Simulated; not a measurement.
# One crystal, many levels of theory: PtSSe/PtSSe (1T bilayer), part 2 of 2

Aim: the gap of PtSSe/PtSSe (1T bilayer) at several levels of theory on one structure, with the time that each takes.

Density functionals, hybrids and G0W0, plane waves, PAW. Known limits of the many-body steps: finite bands, screening cutoff and k mesh; no spin-orbit coupling in G0W0; no spin polarisation.

So far. Step 3 (PBEsol+SOC on the 6×6×1 mesh): Over mesh and listed points the gap is 0.817 eV, from k = (0.100, 0.100, 0.000) to k = (0.250, 0.000, 0.000). The least direct gap found is 1.012 eV, at k = (0.200, 0.000, 0.000). On the 6×6×1 mesh alone the same run gives 1.007 eV, so that mesh misses an edge of PBEsol+SOC: 1.007 − 0.817 = +0.190 eV.

### 5. G0W0@PBEsol, 6×6×1 mesh, 657 empty bands, screening to 75 eV, PAW set soft_1 files

G0W0 replaces the xc potential by a self-energy built once from the orbitals of the start. Levels are corrected in the window of bands that the input names, at points of the mesh.

This step: G0W0 on PBEsol, plane waves, PAW; PAW set soft_1.

Input file input.yaml:

```yaml
crystal:
  lattice:
    - [3.5881508399, 0.0, 0.0]
    - [-1.7940754199, 3.10742978, 0.0]
    - [0.0, 0.0, 40.0]
  atoms:
    - { symbol: Pt, position: [0.0, 0.0, 0.4286556576] }
    - { symbol: S, position: [0.3333333333, 0.6666666667, 0.4586162139] }
    - { symbol: Se, position: [0.6666666667, 0.3333333333, 0.3951504528] }
    - { symbol: Pt, position: [0.6666666667, 0.3333333333, 0.5713443424] }
    - { symbol: S, position: [0.3333333333, 0.6666666667, 0.5413837861] }
    - { symbol: Se, position: [0.0, 0.0, 0.6048495472] }
  periodic: [true, true, false]
kpoints:
  mp_grid: { grid: [6, 6, 1] }
hamiltonian:
  xc: pbesol
  pseudopotentials: { kind: paw, paw: { folder: soft_1 }, xc_functional: pbe }
scf:
  occupations: { method: fixed }
  convergence: { dr2_threshold: 1.0e-10 }
gw:
  n_empty_bands: 657
  ecut_chi: 75.0
  qp_bands: [v2, c2]
  qp_kpoints: band_edges
  screening: { model: contour_deformation }
```

Launch:

```console
dft run input.yaml --threads 8 --pin off --max-ram 17510MiB --backend cpu --events-out ev --progress --plain --runs-dir out
```

Numbers of over 12 decimals in the logs are rounded to 6 here.

The log of the run:

```text
[...]
Crystal: 6 atoms, lattice volume = 445.997 Å³
Basis set: ecut = 420 eV, 8575 PW (Γ)
Bands: 48, of which v1, the nominal top of the filled ones, is band 40 counted from 1 (39 counted from 0)
Symmetry: 12 space group operations
[...]
k-points: 7 of 36
[...]
1    42     -3.6824   -16.2816    -2.8339   -19.6688  0.7206    -3.1142    -3.1291  root
[...]
6    39     -6.6502   -26.0274     3.7354   -22.0841  0.6844    -6.8611    -6.8581  root
     6    40     -6.1308   -25.1331     3.2026   -21.7567  0.6984    -6.3063    -6.3047  root
     6    41     -4.0823   -16.3550    -2.9855   -19.8939  0.7204    -3.5157    -3.5290  root
     6    42     -3.7738   -15.5172    -3.0864   -19.1401  0.7118    -3.2223    -3.2373  root
[key lines of the parts left out:]
SCF converged after 14 iterations
Free energy (F): -37391.158935 eV
Fermi energy:    -5.074489 eV
```

It took 5.1 min on 8 threads of Arm Neoverse V1, shared host; peak memory 8.9 GiB.

This step gave:

```yaml
bands_summed: 697
plane_waves_in_the_screening_matrix: 711
g0w0_gap_over_the_corrected_points: 1.705 eV
k_of_the_valence_top: 0, 0.1667, 0
k_of_the_conduction_bottom: 0.3333, 0.3333, 0
starting_gap_on_the_mesh: 0.9921 eV
z_at_the_valence_top: 0.7117
z_at_the_conduction_bottom: 0.7204
least_direct_g0w0_gap_over_the_corrected_points: 1.863 eV
```

Over 6 of 7 irreducible mesh points the G0W0 gap is 1.705 eV, from k = (0.000, 0.167, 0.000) to k = (0.333, 0.333, 0.000). The PBEsol gap of this run on the mesh is 0.992 eV. The two states that bound the G0W0 gap lie that far apart at the start, so the correction of the gap is 1.705 − 0.992 = +0.713 eV.

### 6. The ladder

Each gap is the least one over the points named; times are wall times on shared hosts, not benchmarks. A G0W0 time includes the run's own self-consistent start. Runs with listed points see these and the mesh alone, so an edge that moves elsewhere is missed. Rows marked * are further runs, not shown as steps, whose inputs differ from the G0W0 step on the same start in the columns given; solver thresholds can differ too.

| level | mesh | files, cutoff | bands summed, screening | points | gap (eV) | valence top | conduction bottom | least direct gap (eV) | time |
| --- | --- | --- | --- | --- | --- | --- | --- | --- | --- |
| PBEsol | 6×6×1 | soft_1 PAW, 420 eV | - | mesh and path | 0.792 | (0.100, 0.100, 0.000) | (0.250, 0.000, 0.000) | 1.012 | 4.7 s |
| PBEsol+SOC | 6×6×1 | soft_1 PAW, 420 eV | - | mesh and listed points | 0.817 | (0.100, 0.100, 0.000) | (0.250, 0.000, 0.000) | 1.012 | 24 s |
| HSE06 | 6×6×1 | soft_1 PAW, 420 eV | - | mesh and listed points | 1.544 | (0.100, 0.100, 0.000) | (0.250, 0.000, 0.000) | 1.746 | 1.7 min |
| G0W0@PBEsol* | 6×6×1 | soft_1 PAW, 420 eV | 305, 41 eV | 6 of 7 irreducible mesh points | 1.635 | (0.000, 0.167, 0.000) | (0.333, 0.333, 0.000) | 1.795 | 63 s |
| G0W0@PBEsol | 6×6×1 | soft_1 PAW, 420 eV | 697, 75 eV | 6 of 7 irreducible mesh points | 1.705 | (0.000, 0.167, 0.000) | (0.333, 0.333, 0.000) | 1.863 | 5.1 min |

### 7. What came out

```json
{
  "PBEsol, over mesh and path": "0.792 eV",
  "PBEsol+SOC, over mesh and listed points": "0.817 eV",
  "HSE06, over mesh and listed points": "1.544 eV",
  "G0W0@PBEsol (697 bands, 6×6×1), over 6 of 7 irreducible mesh points": "1.705 eV",
  "known limits": "finite bands, screening cutoff and k mesh; no spin-orbit coupling in G0W0; no spin polarisation"
}
```

In words: The rows run from 0.792 eV (PBEsol) to 1.705 eV (G0W0@PBEsol (697 bands, 6×6×1)). They differ in bands and screening cutoff of G0W0 and the points over which the gap was sought as well as in level, so only pairs that share these are like for like. PBEsol+SOC against PBEsol: 0.817 − 0.792 = +0.025 eV, with the same mesh, set of files (read in its fully relativistic form for the spin-orbit run) and cutoff, and both edges at the same k points. The spin-orbit run sees mesh and listed points alone, so its gap is an upper bound: the coupling can move an edge off these points, and the change over the zone, its sign included where it is small, is not known. HSE06 against PBEsol: 1.544 − 0.792 = +0.752 eV, with the same mesh, files and cutoff, and both edges at the same k points. G0W0@PBEsol (697 bands, 6×6×1) moves the gap of its own start on the mesh by 1.705 − 0.992 = +0.713 eV, between the same two levels. Over mesh and path, PBEsol puts the valence top at k = (0.100, 0.100, 0.000) and conduction bottom at k = (0.250, 0.000, 0.000), where no G0W0 correction was computed. The G0W0 gap over the whole zone is therefore not known from this run; at its settings it can only be equal to or under the 1.705 eV found, and no correction is carried over from another point. For the start itself the gap is 0.792 eV over mesh and path and 0.992 eV on the mesh of the G0W0 run. What spin-orbit coupling does to the G0W0 levels was not computed, so no sum with the G0W0 gap is formed. For G0W0@PBEsol: from 305 bands and 41 eV to 697 bands and 75 eV the gap moves by 1.705 − 1.635 = +0.070 eV; bands and screening cutoff rise together, so their parts are not told apart. Two runs can't test a law of convergence, so the limit is not known. The G0W0 runs are scalar-relativistic. The runs have no spin polarisation, and the cell holds Pt; whether a magnetic state lies lower is not shown here. Where d states form a band edge, one-shot GW is known to depend on its start; the orbital character of the edges was not analysed here. No pair of G0W0 runs that differ in the mesh alone is shown (6×6×1 is a supercell whose nearest images lie 22 Å apart), so the error from the mesh is not known here. G0W0 is shown with one set of atomic data (soft_1 PAW), so the error from the files is not known here.

[Paths, hosts, dates, memory and timing lines, banners, echoed tables and standing remarks are left out of the program output.]

[Logs are printed without paths, hosts, clocks, repeated set-up lines and the standing remarks that a program may print on its own settings, such as how far it seeks lower states.]

[Runs of the session that timed out or met a known fault of the program may be left out.]

[Cells called generated may have been cut or substituted from an entry of the Crystallography Open Database or the Materials Project.]

[Hosts, paths, dates, database ids (printed as entryN), source tags and the programs' standing remarks are cut or masked in the printed files.]
